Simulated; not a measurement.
# (NaCl)2(LiBr)1 [001] superlattice, started as rocksalt type: phonon inputs changed, part 2 of 2

Which inputs matter for the phonons of (NaCl)2(LiBr)1 [001] superlattice, started as rocksalt type, and which break the run?

DFT PBEsol, scalar-relativistic, plane waves, PAW.

So far. Step 2 (Modes at Γ): Before it was imposed, the acoustic sum rule was missed by 8.8e-4 eV/Å² and the charge sum rule by 7.7e-5 e. Small misses are needed for a sound result but don't prove that mesh and cutoff are converged. The lowest optical mode is real, 62.5 cm⁻¹.

The structure was built from a prototype and need not be the compound's stable phase.

## 4. Test: a typed displacement of 0.002 Å

The change under test: a typed displacement of 0.002 Å. A short step drowns in force noise and a long one picks up anharmonic terms. Against the base run the input also has finite displacements, to which this key belongs, in place of linear response, in the unit cell, no field response and no Raman tensors.

The input, input.yaml:

```yaml
crystal:
  lattice:
    - [2.7682598168, 2.7682598168, 0.0]
    - [-2.7682598168, 2.7682598168, 0.0]
    - [2.7682598168, 0.0, 8.353465944]
  atoms:
    - { symbol: Br, position: [0.1666666667, 0.8333333333, 0.6666666667] }
    - { symbol: Cl, position: [0.5045115803, 0.4954884197, -0.0090231606] }
    - { symbol: Cl, position: [0.8288217531, 0.1711782469, 0.3423564939] }
    - { symbol: Li, position: [0.6666666667, 0.3333333333, 0.6666666667] }
    - { symbol: Na, position: [-0.0037874476, 0.0037874476, 0.0075748951] }
    - { symbol: Na, position: [0.3371207809, 0.6628792191, 0.3257584382] }
kpoints:
  mp_grid: { grid: [8, 8, 8] }
hamiltonian:
  xc: pbesol
scf:
  occupations: { method: fixed }
output:
  eigenvalues: true
phonons:
  method: fd
  supercell: [1, 1, 1]
  amplitude: 0.002
```

The run is started by

```console
$ dft run input.yaml --threads 4 --pin off --max-ram 14336MiB --backend cpu --events-out ev --progress --plain --runs-dir out
```

Numbers of over 12 decimals in the logs are rounded to 6 here.

Output:

```text
[...]
Crystal: 6 atoms, lattice volume = 128.030 Å³
Basis set: ecut = 420 eV, 2543 PW (Γ), exchange–correlation on 54×54×120 points (8 copies of the dense FFT grid, shifted against one another)
Bands: 27, of which v1, the nominal top of the filled ones, is band 21 counted from 1 (20 counted from 0)
Symmetry: 16 space group operations
k-points: 59 of 512
[...]
SCF iter   1: F=—  HF=-8023.092367 eV  |F-HF|=—  |Δ(HF+E_count)|=         —  Δρ=3.56e-3  dr2=2.31e-2  ethr=1.77e-3  ⟨swp⟩=5.5  Hψ=5906  notcnv=0  defer=224
[...]
SCF iter   9: F=-8023.084183 eV  HF=-8023.084183 eV  |F-HF|=0.00e0  |Δ(HF+E_count)|=  8.73e-11  Δρ=3.94e-8  dr2=3.15e-12  ethr=1.00e-12  ⟨swp⟩=11.8  Hψ=7807  notcnv=0
SCF 1 converged in 9 iterations: F = -8023.084183 eV  dr2 = 3.15e-12
[...]
Symmetry: 2 space group operations
k-points: 150 of 512 (time reversal used)
[...]
iter 1 solved again at ethr=5.80e-9 eV; its pass at ethr=3.10e-3 eV (dr2=2.43e-6 eV) is discarded
[...]
SCF iter   7: F=-8023.084179 eV  HF=-8023.084179 eV  |F-HF|=9.09e-13  |Δ(HF+E_count)|=  9.09e-12  Δρ=1.93e-8  dr2=5.13e-13  ethr=1.00e-12  ⟨swp⟩=6.0  Hψ=16852  notcnv=0
SCF 2 converged in 7 iterations: F = -8023.084179 eV  dr2 = 5.13e-13
[...]
SCF iter   7: F=-8023.084182 eV  HF=-8023.084182 eV  |F-HF|=0.00e0  |Δ(HF+E_count)|=  3.64e-12  Δρ=2.14e-8  dr2=5.39e-13  ethr=1.00e-12  ⟨swp⟩=5.2  Hψ=15691  notcnv=0
SCF 3 converged in 7 iterations: F = -8023.084182 eV  dr2 = 5.39e-13
[...]
SCF iter   1: F=—  HF=-8023.084084 eV  |F-HF|=—  |Δ(HF+E_count)|=         —  Δρ=1.48e-4  dr2=1.89e-5  ethr=1.23e-8  ⟨swp⟩=3.0  Hψ=17622  notcnv=0  defer=209
eigensolver tolerance schedule calibrated: the retry pair's looser diagonalisation under-reported the residual by θ = 0.73 (0.13/decade); ethr = c·dr2/N_el runs at the constant in force after the calibration composes with the one it found (an armed cap, an earlier calibration), c = 5.5e-2
SCF iter   2: F=—  HF=-8023.084183 eV  |F-HF|=—  |Δ(HF+E_count)|=   9.93e-5  Δρ=7.49e-5  dr2=5.01e-6  ethr=1.23e-8  ⟨swp⟩=2.0  Hψ=6857  notcnv=0  defer=209
[...]
SCF iter   7: F=-8023.084180 eV  HF=-8023.084180 eV  |F-HF|=3.64e-12  |Δ(HF+E_count)|=  1.55e-11  Δρ=2.86e-8  dr2=9.33e-13  ethr=1.00e-12  ⟨swp⟩=6.0  Hψ=16087  notcnv=0
SCF 4 converged in 7 iterations: F = -8023.084180 eV  dr2 = 9.33e-13
Symmetry: 8 space group operations
k-points: 59 of 512 (time reversal used)
[...]
SCF iter   7: F=-8023.084177 eV  HF=-8023.084177 eV  |F-HF|=9.09e-13  |Δ(HF+E_count)|=  1.82e-11  Δρ=3.11e-8  dr2=1.51e-12  ethr=1.00e-12  ⟨swp⟩=6.0  Hψ=6666  notcnv=0
SCF 5 converged in 7 iterations: F = -8023.084177 eV  dr2 = 1.51e-12
[...]
SCF iter   8: F=-8023.084179 eV  HF=-8023.084179 eV  |F-HF|=4.55e-12  |Δ(HF+E_count)|=  1.00e-11  Δρ=4.51e-8  dr2=1.72e-12  ethr=1.00e-12  ⟨swp⟩=5.1  Hψ=6030  notcnv=0
SCF 6 converged in 8 iterations: F = -8023.084179 eV  dr2 = 1.72e-12
[...]
SCF iter   7: F=-8023.084179 eV  HF=-8023.084179 eV  |F-HF|=1.82e-12  |Δ(HF+E_count)|=  9.09e-12  Δρ=1.74e-8  dr2=4.09e-13  ethr=1.00e-12  ⟨swp⟩=5.4  Hψ=15574  notcnv=0
SCF 7 converged in 7 iterations: F = -8023.084179 eV  dr2 = 4.09e-13
[...]
SCF iter   7: F=-8023.084177 eV  HF=-8023.084177 eV  |F-HF|=1.82e-12  |Δ(HF+E_count)|=  4.55e-12  Δρ=1.65e-8  dr2=2.40e-13  ethr=1.00e-12  ⟨swp⟩=6.0  Hψ=6445  notcnv=0
SCF 8 converged in 7 iterations: F = -8023.084177 eV  dr2 = 2.40e-13
[...]
SCF iter   9: F=-8023.084180 eV  HF=-8023.084180 eV  |F-HF|=1.82e-12  |Δ(HF+E_count)|=  1.09e-11  Δρ=3.28e-8  dr2=8.78e-13  ethr=1.00e-12  ⟨swp⟩=5.0  Hψ=6074  notcnv=0
SCF 9 converged in 9 iterations: F = -8023.084180 eV  dr2 = 8.78e-13
SCF converged after 9 iterations
Free energy (F): -8023.084183 eV
[...]
Internal energy: -8023.084183 eV  (E = F + TS)
E sigma→0 (E₀):  -8023.084183 eV
Fermi energy:    1.793155 eV
[...]
--- Forces (eV/Å), atoms counted from 1 ---
  atom   1  Br     0.00000000    -0.00000000     0.00000000
  atom   2  Cl     0.00000000     0.00000000    -0.00074862
  atom   3  Cl     0.00000000     0.00000000     0.00074862
  atom   4  Li     0.00000000     0.00000000     0.00000000
  atom   5  Na     0.00000000     0.00000000     0.00066509
  atom   6  Na     0.00000000     0.00000000    -0.00066509
  max |Σ_I F_I| component: 3.39e-21 eV/Å
--- Band table (eV; the first three rows and the last of 59) ---
  k-point 0: bands = [... 17 lower, 0.9001, 1.5872, 1.6780, 1.6780, 6.4828, 8.8031, 9.1650, 9.5538, ... 2 higher]
  k-point 1: bands = [... 17 lower, 0.9444, 1.5269, 1.6690, 1.6690, 6.5733, 8.7435, 9.0648, 9.3616, ... 2 higher]
  k-point 2: bands = [... 17 lower, 1.0110, 1.3633, 1.6459, 1.6459, 6.8285, 8.5713, 8.8056, 9.2092, ... 2 higher]
  k-point 58: bands = [... 17 lower, 0.4937, 0.6201, 0.6201, 1.0848, 8.6856, 8.9600, 9.3104, 9.3104, ... 2 higher]
--- Phonons: 8 displaced members + reference (amplitude 0.002 Å, Σ member SCF iterations 59) ---
  symmetry images taken by strict's conditions (phonons.symmetry_images: auto; settled by no image being taken that strict refuses)
  ASR residual: 7.512e-4 → 0.000e0 eV/Å²; symmetrization residual: 5.928e-5 eV/Å²
  largest component of a force at the reference: 7.5e-4 eV/Å
  ASR residual per site (eV/Å²): 2.66e-4 1.26e-4 1.26e-4 1.57e-4 7.51e-4 7.51e-4
[...]
density of states and harmonic sums: on the 16×16×8 q-mesh, interpolated from the force constants of a 1×1×1 supercell (no non-analytic term)
  largest difference from the sums on the solved wave vectors: F 5.44e-1 eV, S 8.02e-4 and C_V 2.58e-4 eV/K
  zero-point energy: 0.142852 eV/cell   skipped modes (ω ≤ 0): 3   left out of the sums: 8.14e-5 of the cell's modes: C_V's classical limit lies that fraction below 3 k_B per atom; for a crystal, a wire or a layer, F and S can be off by more, and a phonons.interpolated_qmesh denser along its periods is the remedy for the sampling
```

It took 51 s on 4 threads of Arm Neoverse V2, shared host; peak memory 0.72 GiB; 3.4 min of CPU time.

This step gave:

```
sum-rule residual before enforcement : 7.51e-4 eV/Å²
```

Without the LO-TO term. Patterns of degenerate modes are one choice out of their space. The modes at Γ (shares of kinetic energy by element, %):

```
mode  frequency (cm⁻¹)  symmetry  Br %  Cl %  Li %  Na %
   1               0.0  acoustic    39    35     3    23
   2               0.0  acoustic    39    35     3    23
   3               0.0  acoustic    39    35     3    23
   4              62.5        Eu    58    21     0    21
   5              62.5        Eu    58    21     0    21
   6              73.8        Eg     0    56     0    44
   7              73.8        Eg     0    56     0    44
   8              79.6       A2u     8    42    47     2
   9             148.7       A1g     0    98     0     2
  10             152.3        Eu     3     0    96     1
  11             152.3        Eu     3     0    96     1
  12             155.8       A2u    52     8    22    18
  13             183.6        Eu     0    44     0    55
  14             183.6        Eu     0    44     0    55
  15             185.2       A1g     0     2     0    98
  16             187.3        Eg     0    44     0    56
  17             187.3        Eg     0    44     0    56
  18             192.9       A2u     0    15    27    57
```

With finite displacements and a typed displacement of 0.002 Å in place of linear response, the modes at Γ move by less than 0.1 cm⁻¹.

## 5. What came out

```yaml
highest_optical_mode_at_the_zone_centre_no_lo_to_term_base: 193 cm⁻¹
lowest_optical_zone_centre_mode_base: 62.5 cm⁻¹
highest_optical_mode_at_the_zone_centre_no_lo_to_term_a_typed_displacement_of_0p002_a: 193 cm⁻¹
lowest_optical_zone_centre_mode_a_typed_displacement_of_0p002_a: 62.5 cm⁻¹
```

With Raman on, field off the run was refused at the start: Raman tensors without the field response. With finite displacements and a typed displacement of 0.002 Å in place of linear response, the modes at Γ move by less than 0.1 cm⁻¹. The starting cell was built on a prototype and not taken from a measurement, so the phase need not exist. These are harmonic frequencies at zero temperature: anharmonic shifts, linewidths and thermal expansion are left out.

[Logs are printed without paths, hosts, clocks, repeated set-up lines and the standing remarks that a program may print on its own settings, such as how far it seeks lower states.]

[Hosts, paths, dates, database ids (printed as entryN), source tags and the programs' standing remarks are cut or masked in the printed files.]
